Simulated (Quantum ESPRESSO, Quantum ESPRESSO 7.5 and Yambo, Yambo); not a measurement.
## BP (honeycomb monolayer): Bethe-Salpeter spectra with Yambo

Wanted: excitons and ε₂ of BP (honeycomb monolayer), with cost.

Program: Quantum ESPRESSO 7.5 and Yambo 5.3.0. Level of theory: PBE and many-body steps on it, plane waves. Results are calculated unless marked as measured.

This is a report of a sequence of runs, with most program output left out.

**1. Set-up**

The cell holds 2 atoms: 1 B and 1 P. Its edges and angles: a = 3.213 Å, b = 3.213 Å, c = 14.000 Å, α = 90.0°, β = 90.0°, γ = 120.0°. Vacuum lies along c.

The structure was relaxed with PBE. The runs that relaxed it are not among those shown.

**2. Empty states on the mesh, 9×9×1 mesh, 119 bands**

This step: Quantum ESPRESSO 7.5; DFT, PBE, plane waves, norm-conserving pseudopotentials.

The sums over transitions need many empty states on a uniform mesh; this step solves for them.

pw.in reads:

```
&control
  calculation = 'nscf'
  prefix = 'x'
  outdir = 'o'
  pseudo_dir = 'pseudo'
/
&system
  ibrav = 0
  nat = 2
  ntyp = 2
  ecutwfc = 68.0
  nbnd = 119
  force_symmorphic = .true.
/
&electrons
  conv_thr = 1e-9
  electron_maxstep = 80
  diago_full_acc = .true.
  diago_thr_init = 5e-6
/
ATOMIC_SPECIES
  B 10.81 B.upf
  P 30.974 P.upf
CELL_PARAMETERS angstrom
  3.2130031113 0.0000000002 0.0000000000
  -1.6065015558 2.7825423167 0.0000000000
  0.0000000000 0.0000000000 14.0000000000
ATOMIC_POSITIONS crystal
  B 0.3333333333 0.6666666667 0.5000000000
  P 0.6666666667 0.3333333333 0.5000000000
K_POINTS automatic
  9 9 1 0 0 0
```

Run with:

```
$ OMP_NUM_THREADS=1 mpirun -n 4 pw.x -nk 4 -in pw.in > pw.out
```

Elapsed: 23 s, on 4 MPI ranks of Arm Neoverse V1, shared host; peak memory 0.6 GiB; 90 s of CPU time.

This step gave:

```
gap                                                           : 0.8986 eV
k of the valence top                                          : 0.3333, 0.3333, 0
k of the conduction bottom                                    : 0.3333, 0.3333, 0
least direct gap                                              : 0.8986 eV
k points computed                                             : 12
lowest point of the top converged band, above the valence top : 53.8426 eV
```

On this mesh the gap is 0.899 eV.

The density comes from a self-consistent run that is not shown.

**3. Conversion and set-up**

This step: Yambo 5.3.0; conversion and set-up on PBE, plane waves, norm-conserving pseudopotentials.

The states are converted to the many-body program's format and the q mesh is built.

Run with:

```
$ (cd o/x.save; p2y > p2y.log; mv SAVE ../..); yambo > setup.log
```

**4. Screening and self-energy, 9×9×1 mesh, 119 bands, screening to 176.9 eV**

Now the one-shot GW correction: screening in the RPA, then the self-energy of the levels asked for.

This step: G0W0 on PBE, plane waves, norm-conserving pseudopotentials.

gw1.in reads:

```
HF_and_locXC
gw0
dyson
ppa
em1d
rim_cut
rim_w
RandQpts= 3000000
RandGvec= 100 RL
CUTGeo= "slab z"
RandGvecW= 9 RL
EXXRLvcs= 68 Ry
VXCRLvcs= 272 Ry
Chimod= "HARTREE"
% BndsRnXp
 1 | 119 |
%
NGsBlkXp= 13 Ry
% LongDrXp
 1 | 1 | 0 |
%
% GbndRnge
 1 | 119 |
%
DysSolver= "n"
ExtendOut
PPAPntXp= 27.21138 eV
% QPkrange
 1 | 12 | 3 | 7 |
%
```

Run with:

```
$ OMP_NUM_THREADS=1 mpirun -n 4 yambo -F gw1.in -J gw1 -C gw1 > gw1.log
```

Numbers from this step:

```
G0W0 gap on the mesh                         : 1.922 eV
starting gap on the mesh                     : 0.8986 eV
k of the valence top                         : 0.3333, 0.3333, 0
k of the conduction bottom                   : 0.3333, 0.3333, 0
least direct G0W0 gap on the computed points : 1.922 eV
```

The gap on the mesh goes from 0.90 eV to 1.92 eV, a correction of +1.02 eV.

The gap opens by 1.024 eV; the next steps shift the empty bands rigidly by 1.024 eV.

**5. Excitons**

Light makes an electron and a hole together. The Bethe-Salpeter equation adds their screened attraction and their exchange, in a window of bands around the gap.

This step: Bethe-Salpeter equation on PBE with a scissors shift, plane waves, norm-conserving pseudopotentials.

bse2.in reads:

```
optics
bss
bse
em1s
dipoles
rim_cut
rim_w
RandQpts= 3000000
RandGvec= 100 RL
CUTGeo= "slab z"
RandGvecW= 9 RL
Chimod= "HARTREE"
BSKmod= "SEX"
BSEmod= "resonant"
BSSmod= "d"
BSENGexx= 30 Ry
BSENGBlk= 6 Ry
% BSEQptR
 1 | 1 |
%
% BSEBands
 2 | 7 |
%
% BEnRange
 0 | 7 | eV
%
% BDmRange
 0.1 | 0.1 | eV
%
BEnSteps= 141
% BLongDir
 1 | 0 | 0 |
%
% BndsRnXs
 1 | 57 |
%
NGsBlkXs= 6 Ry
% LongDrXs
 1 | 1 | 0 |
%
% KfnQP_E
 1.024 | 1.0 | 1.0 |
%
WRbsWF
```

Run with:

```
$ OMP_NUM_THREADS=1 mpirun -n 4 yambo -F bse2.in -J bse2 -C bse2 > bse2.log
```

Numbers from this step:

| Property | Result |
| --- | --- |
| transitions in the window | 729 |
| direct gap of the transition levels | 1.923 eV |
| lowest state | 1.112 eV |
| first strong exciton (over a fiftieth of the strongest listed) | 1.112 eV |
| binding of the lowest state below the direct gap | 0.8107 eV |

The lowest state lies at 1.112 eV, 0.811 eV under the direct gap.

Lines within 3 meV are set at the lowest of them, and the highest group, which the list may cut short, is left out. Exciton lines, with heights relative to the strongest:

```csv
position (eV),lines merged,"strength, relative"
1.112,2,100
2.377,2,78
2.421,1,0.0
2.496,2,12
2.536,2,0.1
2.591,3,1.5
2.604,2,0.0
2.627,2,0.9
2.635,1,0.0
2.642,2,0.0
2.656,1,0.0
3.295,2,9.3
3.353,1,0.0
```

The Im polarisability of the sheet has structure finer than the step of the table below, so its rows give means over 0.2 eV, whole bins alone (the curve runs from 0 to 7 eV). Peaks (eV: height): BSE 1.10: 40.2, 2.40: 33.0, 6.35: 32.6; no electron-hole interaction 1.90: 33.7, 3.35: 35.2, 4.15: 8.01.

Sheet polarisability (bohr); field along x; broadening 0.1 eV; transition window only. Limits: finite bands, cutoff and mesh; exciton not shown settled in the k mesh. Im polarisability of the sheet against photon energy; means over each step:

```csv
photon energy (eV),BSE,no electron-hole interaction
0.2,0.583,0.171
0.4,0.914,0.210
0.6,1.69,0.267
0.8,4.32,0.355
1.0,20.7,0.501
1.2,24.4,0.776
1.4,5.26,1.41
1.6,2.34,3.52
1.8,1.96,16.6
2.0,3.01,22.5
2.2,10.1,4.86
2.4,27.3,2.00
2.6,9.78,1.46
2.8,2.88,1.70
3.0,1.66,3.26
3.2,2.88,13.0
3.4,2.53,26.6
3.6,0.817,6.59
3.8,0.512,2.72
4.0,0.454,4.38
4.2,0.672,5.65
4.4,1.48,1.52
4.6,0.663,0.772
4.8,0.426,0.639
5.0,0.479,0.998
5.2,0.490,2.83
5.4,0.625,1.25
5.6,0.999,0.602
5.8,1.77,0.742
6.0,4.91,0.457
6.2,18.0,0.403
6.4,24.1,0.482
6.6,6.97,0.667
6.8,2.54,1.28
```

**6. Levels from G0W0**

This step: Bethe-Salpeter equation on PBE with G0W0 levels, plane waves, norm-conserving pseudopotentials.

bse3.in, as its differences from bse2.in of step 5:

```diff
@@ -21,6 +21,6 @@
 % BSEBands
- 2 | 7 |
+ 3 | 7 |
 %
 % BEnRange
- 0 | 7 | eV
+ 0 | 5 | eV
 %
@@ -29,3 +29,3 @@
 %
-BEnSteps= 141
+BEnSteps= 101
 % BLongDir
@@ -40,5 +40,3 @@
 %
-% KfnQP_E
- 1.024 | 1.0 | 1.0 |
-%
+KfnQPdb= "E < ./gw1/ndb.QP"
 WRbsWF
```

Run with:

```
$ OMP_NUM_THREADS=1 mpirun -n 4 yambo -F bse3.in -J bse3,bse2_W -C bse3 > bse3.log
```

This step gave:

```yaml
transitions_in_the_window: 486
direct_gap_of_the_transition_levels: 1.922 eV
lowest_state: 1.112 eV
first_strong_exciton_over_a_fiftieth_of_the_strongest_listed: 1.112 eV
binding_of_the_lowest_state_below_the_direct_gap: 0.8106 eV
```

The lowest state lies at 1.112 eV, 0.811 eV under the direct gap.

Sheet polarisability (bohr); field along x; broadening 0.1 eV; transition window only. Limits: finite bands, cutoff and mesh; exciton not shown settled in the k mesh. Im polarisability of the sheet against photon energy; read off at these points:

```csv
photon energy (eV),BSE,no electron-hole interaction
0.00,0.405,0.141
0.15,0.523,0.161
0.25,0.635,0.178
0.40,0.894,0.208
0.55,1.37,0.248
0.70,2.40,0.303
0.80,3.94,0.351
0.95,11.4,0.450
1.10,40.2,0.605
1.20,23.1,0.761
1.35,6.43,1.16
1.50,3.01,2.00
1.60,2.24,3.23
1.75,1.88,9.02
1.90,2.15,33.7
2.05,3.45,13.7
2.15,5.96,5.99
2.30,21.2,2.67
2.40,31.9,1.92
2.45,24.4,1.71
2.55,12.7,1.47
2.70,4.70,1.46
2.85,2.21,1.85
2.95,1.65,2.51
3.10,1.49,5.28
3.25,2.83,18.1
3.40,3.39,30.1
3.50,1.54,12.6
3.65,0.744,4.26
3.80,0.511,2.42
3.90,0.442,2.22
4.05,0.401,3.84
4.20,0.438,7.78
4.30,0.565,3.50
4.45,1.43,1.33
4.60,1.18,0.787
4.75,0.498,0.598
4.85,0.392,0.556
5.00,0.365,0.614
```

**7. Triplet (no exchange term)**

This step: Bethe-Salpeter equation on PBE with a scissors shift, plane waves, norm-conserving pseudopotentials.

bse4.in, as its differences from bse3.in of step 6:

```diff
@@ -15,3 +15,3 @@
 BSSmod= "d"
-BSENGexx= 30 Ry
+BSENGexx= 1 RL
 BSENGBlk= 6 Ry
@@ -40,3 +40,5 @@
 %
-KfnQPdb= "E < ./gw1/ndb.QP"
+% KfnQP_E
+ 1.024 | 1.0 | 1.0 |
+%
 WRbsWF
```

Run with:

```
$ OMP_NUM_THREADS=1 mpirun -n 4 yambo -F bse4.in -J bse4,bse2_W -C bse4 > bse4.log
```

The lowest triplet lies at 1.093 eV; without spin-orbit coupling triplets are dark, so no spectrum is read.

**8. Beyond Tamm-Dancoff**

bse5.in, as its differences from bse4.in of step 7:

```diff
@@ -13,5 +13,5 @@
 BSKmod= "SEX"
-BSEmod= "resonant"
+BSEmod= "coupling"
 BSSmod= "d"
-BSENGexx= 1 RL
+BSENGexx= 30 Ry
 BSENGBlk= 6 Ry
```

Run with:

```
$ OMP_NUM_THREADS=1 mpirun -n 4 yambo -F bse5.in -J bse5,bse2_W -C bse5 > bse5.log
```

This step gave:

* transitions in the window: 486
* direct gap of the transition levels: 1.923 eV
* lowest state: 1.111 eV
* first strong exciton (over a fiftieth of the strongest listed): 1.111 eV
* binding of the lowest state below the direct gap: 0.8117 eV

The lowest state lies at 1.111 eV, 0.812 eV under the direct gap.

The Im polarisability of the sheet has structure finer than the step of the table below, so its rows give means over 0.2 eV, whole bins alone (the curve runs from 0 to 5 eV). Peaks (eV: height): BSE 1.10: 38.9, 2.40: 31.2; no electron-hole interaction 1.90: 33.6, 3.35: 35.2, 4.15: 7.99.

Sheet polarisability (bohr); field along x; broadening 0.1 eV; transition window only. Limits: finite bands, cutoff and mesh; exciton not shown settled in the k mesh. Table of Im polarisability of the sheet by photon energy; means over each step:

```csv
photon energy (eV),BSE,no electron-hole interaction
0.2,0.268,0.0502
0.4,0.655,0.106
0.6,1.45,0.176
0.8,4.06,0.275
1.0,20.1,0.429
1.2,23.4,0.712
1.4,4.97,1.35
1.6,2.16,3.47
1.8,1.82,16.5
2.0,2.83,22.5
2.2,9.73,4.82
2.4,26.0,1.96
2.6,9.37,1.43
2.8,2.72,1.67
3.0,1.55,3.23
3.2,2.71,13.0
3.4,2.37,26.6
3.6,0.744,6.56
3.8,0.454,2.70
4.0,0.399,4.35
4.2,0.597,5.62
4.4,1.34,1.50
4.6,0.589,0.752
4.8,0.373,0.619
```

**9. Finite momentum (q 2)**

bse6.in, as its differences from bse5.in of step 8:

```diff
@@ -13,3 +13,3 @@
 BSKmod= "SEX"
-BSEmod= "coupling"
+BSEmod= "resonant"
 BSSmod= "d"
@@ -18,3 +18,3 @@
 % BSEQptR
- 1 | 1 |
+ 2 | 2 |
 %
```

Run with:

```
$ OMP_NUM_THREADS=1 mpirun -n 4 yambo -F bse6.in -J bse6,bse2_W -C bse6 > bse6.log
```

This step gave:

```yaml
transitions_in_the_window: 486
lowest_state: 1.757 eV
first_strong_exciton_over_a_fiftieth_of_the_strongest_listed: 1.878 eV
```

The lowest state lies at 1.757 eV.

Sheet polarisability (bohr); longitudinal response along q; broadening 0.1 eV; transition window only; momentum transfer q number 2. Limits: finite bands, cutoff and mesh; exciton not shown settled in the k mesh. Im polarisability of the sheet against photon energy; read off at these points:

```csv
photon energy (eV),BSE,no electron-hole interaction
0.00,0.0137,0.0162
0.15,0.0146,0.0171
0.25,0.0152,0.0178
0.40,0.0164,0.0188
0.55,0.0177,0.0200
0.70,0.0194,0.0214
0.80,0.0207,0.0223
0.95,0.0231,0.0240
1.10,0.0262,0.0260
1.20,0.0291,0.0275
1.35,0.0352,0.0301
1.50,0.0457,0.0333
1.60,0.0583,0.0358
1.75,0.104,0.0406
1.90,0.263,0.0472
2.05,0.580,0.0567
2.15,0.290,0.0659
2.30,0.143,0.0887
2.45,0.169,0.140
2.55,0.187,0.225
2.70,0.338,0.613
2.85,0.457,0.990
2.95,0.379,0.453
3.10,0.609,0.268
3.25,0.312,0.335
3.40,0.347,0.571
3.50,0.578,0.864
3.65,0.625,1.17
3.80,0.591,1.18
3.90,0.959,1.30
4.05,1.66,0.586
4.20,3.75,0.742
4.25,5.19,0.943
4.30,5.11,1.10
4.45,2.95,0.791
4.60,1.52,1.11
4.75,0.634,1.89
4.85,0.486,2.42
5.00,0.449,5.86
```

**10. Finite momentum (q 3)**

bse7.in, as its differences from bse6.in of step 9:

```diff
@@ -18,3 +18,3 @@
 % BSEQptR
- 2 | 2 |
+ 3 | 3 |
 %
```

Run with:

```
$ OMP_NUM_THREADS=1 mpirun -n 4 yambo -F bse7.in -J bse7,bse2_W -C bse7 > bse7.log
```

Numbers from this step:

| Quantity | Value |
| --- | --- |
| transitions in the window | 486 |
| lowest state | 2.360 eV |
| first strong exciton (over a fiftieth of the strongest listed) | 2.471 eV |

The lowest state lies at 2.360 eV.

**11. RPA with local fields (no direct term)**

bse8.in reads:

```
optics
bss
bse
em1s
dipoles
rim_cut
rim_w
RandQpts= 3000000
RandGvec= 100 RL
CUTGeo= "slab z"
RandGvecW= 9 RL
Chimod= "HARTREE"
BSKmod= "HARTREE"
BSEmod= "resonant"
BSSmod= "h"
BSENGexx= 30 Ry
BSENGBlk= 6 Ry
% BSEQptR
 1 | 1 |
%
% BSEBands
 2 | 7 |
%
% BEnRange
 0 | 7 | eV
%
% BDmRange
 0.1 | 0.1 | eV
%
BEnSteps= 141
% BLongDir
 1 | 0 | 0 |
%
% BndsRnXs
 1 | 57 |
%
NGsBlkXs= 6 Ry
% LongDrXs
 1 | 1 | 0 |
%
% KfnQP_E
 1.024 | 1.0 | 1.0 |
%
BSHayTrs= -0.02
```

Run with:

```
$ OMP_NUM_THREADS=1 mpirun -n 4 yambo -F bse8.in -J bse8,bse2_W -C bse8 > bse8.log
```

Numbers from this step:

```
transitions in the window           : 729
direct gap of the transition levels : 1.923 eV
```

**12. Kernel block larger than the screening**

bse9.in reads:

```
optics
bss
bse
em1s
dipoles
rim_cut
rim_w
RandQpts= 3000000
RandGvec= 100 RL
CUTGeo= "slab z"
RandGvecW= 9 RL
Chimod= "HARTREE"
BSKmod= "SEX"
BSEmod= "resonant"
BSSmod= "d"
BSENGexx= 30 Ry
BSENGBlk= 30 Ry
% BSEQptR
 1 | 1 |
%
% BSEBands
 3 | 7 |
%
% BEnRange
 0 | 5 | eV
%
% BDmRange
 0.1 | 0.1 | eV
%
BEnSteps= 101
% BLongDir
 1 | 0 | 0 |
%
% BndsRnXs
 1 | 57 |
%
NGsBlkXs= 6 Ry
% LongDrXs
 1 | 1 | 0 |
%
% KfnQP_E
 1.024 | 1.0 | 1.0 |
%
WRbsWF
```

Run with:

```
$ OMP_NUM_THREADS=1 mpirun -n 4 yambo -F bse9.in -J bse9,bse2_W -C bse9 > bse9.log
```

The run stopped with an error.

The program's words: [ERROR] STOP signal received while in[09.01.05.02] Screened interaction header I/O [ERROR] Using screening with less G than Weh interaction

The fault put into this input: kernel block larger than the screening.

**13. Empty states on the mesh, 12×12×1 mesh, 33 bands**

This step: Quantum ESPRESSO 7.5; DFT, PBE, plane waves, norm-conserving pseudopotentials.

pw.in, as its differences from that of step 2:

```diff
@@ -11,3 +11,3 @@
   ecutwfc = 68.0
-  nbnd = 119
+  nbnd = 33
   force_symmorphic = .true.
@@ -31,2 +31,2 @@
 K_POINTS automatic
-  9 9 1 0 0 0
+  12 12 1 0 0 0
```

Run with:

```
$ OMP_NUM_THREADS=1 mpirun -n 4 pw.x -nk 4 -in pw.in > pw.out
```

Elapsed: 10 s, on 4 MPI ranks; peak memory 0.38 GiB; 40 s of CPU time.

Numbers from this step:

```
gap                                                           : 0.8986 eV
k of the valence top                                          : 0.3333, 0.3333, 0
k of the conduction bottom                                    : 0.3333, 0.3333, 0
least direct gap                                              : 0.8986 eV
k points computed                                             : 19
lowest point of the top converged band, above the valence top : 21.66 eV
```

On this mesh the gap is 0.899 eV.

**14. Conversion and set-up**

This step: Yambo 5.3.0; conversion and set-up on PBE, plane waves, norm-conserving pseudopotentials.

Run with:

```
$ (cd o/x.save; p2y > p2y.log; mv SAVE ../..); yambo > setup.log
```

**15. k mesh (12×12×1)**

This step: Bethe-Salpeter equation on PBE with a scissors shift, plane waves, norm-conserving pseudopotentials.

bse10.in reads:

```
optics
bss
bse
em1s
dipoles
rim_cut
rim_w
RandQpts= 3000000
RandGvec= 100 RL
CUTGeo= "slab z"
RandGvecW= 9 RL
Chimod= "HARTREE"
BSKmod= "SEX"
BSEmod= "resonant"
BSSmod= "d"
BSENGexx= 30 Ry
BSENGBlk= 4 Ry
% BSEQptR
 1 | 1 |
%
% BSEBands
 3 | 7 |
%
% BEnRange
 0 | 6 | eV
%
% BDmRange
 0.1 | 0.1 | eV
%
BEnSteps= 121
% BLongDir
 1 | 0 | 0 |
%
% BndsRnXs
 1 | 33 |
%
NGsBlkXs= 4 Ry
% LongDrXs
 1 | 1 | 0 |
%
% KfnQP_E
 1.024 | 1.0 | 1.0 |
%
WRbsWF
```

Run with:

```
$ OMP_NUM_THREADS=1 mpirun -n 4 yambo -F bse10.in -J bse10 -C bse10 > bse10.log
```

This step gave:

```
transitions in the window                                      : 864
direct gap of the transition levels                            : 1.923 eV
lowest state                                                   : 1.204 eV
first strong exciton (over a fiftieth of the strongest listed) : 1.204 eV
binding of the lowest state below the direct gap               : 0.7188 eV
```

The lowest state lies at 1.204 eV, 0.719 eV under the direct gap.

The Im polarisability of the sheet has structure finer than the step of the table below, so its rows give means over 0.2 eV, whole bins alone (the curve runs from 0 to 6 eV). Peaks (eV: height): BSE 1.20: 26.8, 2.05: 22.9, 2.40: 12.5, 2.80: 9.82; no electron-hole interaction 1.90: 19.2, 2.85: 18.4, 3.10: 14.6, 3.80: 13.5.

Sheet polarisability (bohr); field along x; broadening 0.1 eV; transition window only. Limits: finite bands, cutoff and mesh; exciton not shown settled in the k mesh. Table of Im polarisability of the sheet by photon energy; means over each step:

```csv
photon energy (eV),BSE,no electron-hole interaction
0.2,0.385,0.132
0.4,0.558,0.160
0.6,0.910,0.199
0.8,1.86,0.256
1.0,6.33,0.350
1.2,20.9,0.520
1.4,7.21,0.900
1.6,3.11,2.12
1.8,4.86,9.51
2.0,17.2,13.0
2.2,13.0,3.19
2.4,10.8,2.02
2.6,6.18,3.40
2.8,8.18,12.9
3.0,4.54,13.3
3.2,2.36,10.5
3.4,1.31,5.07
3.6,1.67,7.63
3.8,0.885,10.9
4.0,1.02,3.92
4.2,0.556,3.58
4.4,0.366,3.14
4.6,0.358,2.36
4.8,0.528,1.93
5.0,0.777,0.686
5.2,0.534,0.457
5.4,0.644,0.491
5.6,1.05,1.14
5.8,1.76,0.888
```

The window of bands is narrower than in the first exciton run, so this row is not like for like with it.

(Continued in part 2 of 2.)

[Paths, hosts, dates, memory and timing lines, banners, echoed tables and standing remarks are left out of the program output.]

[Logs are printed without paths, hosts, clocks, repeated set-up lines and the standing remarks that a program may print on its own settings, such as how far it seeks lower states.]

[Runs of the session that timed out or met a known fault of the program may be left out.]

[Hosts, paths, dates, database ids (printed as entryN), source tags and the programs' standing remarks are cut or masked in the printed files.]
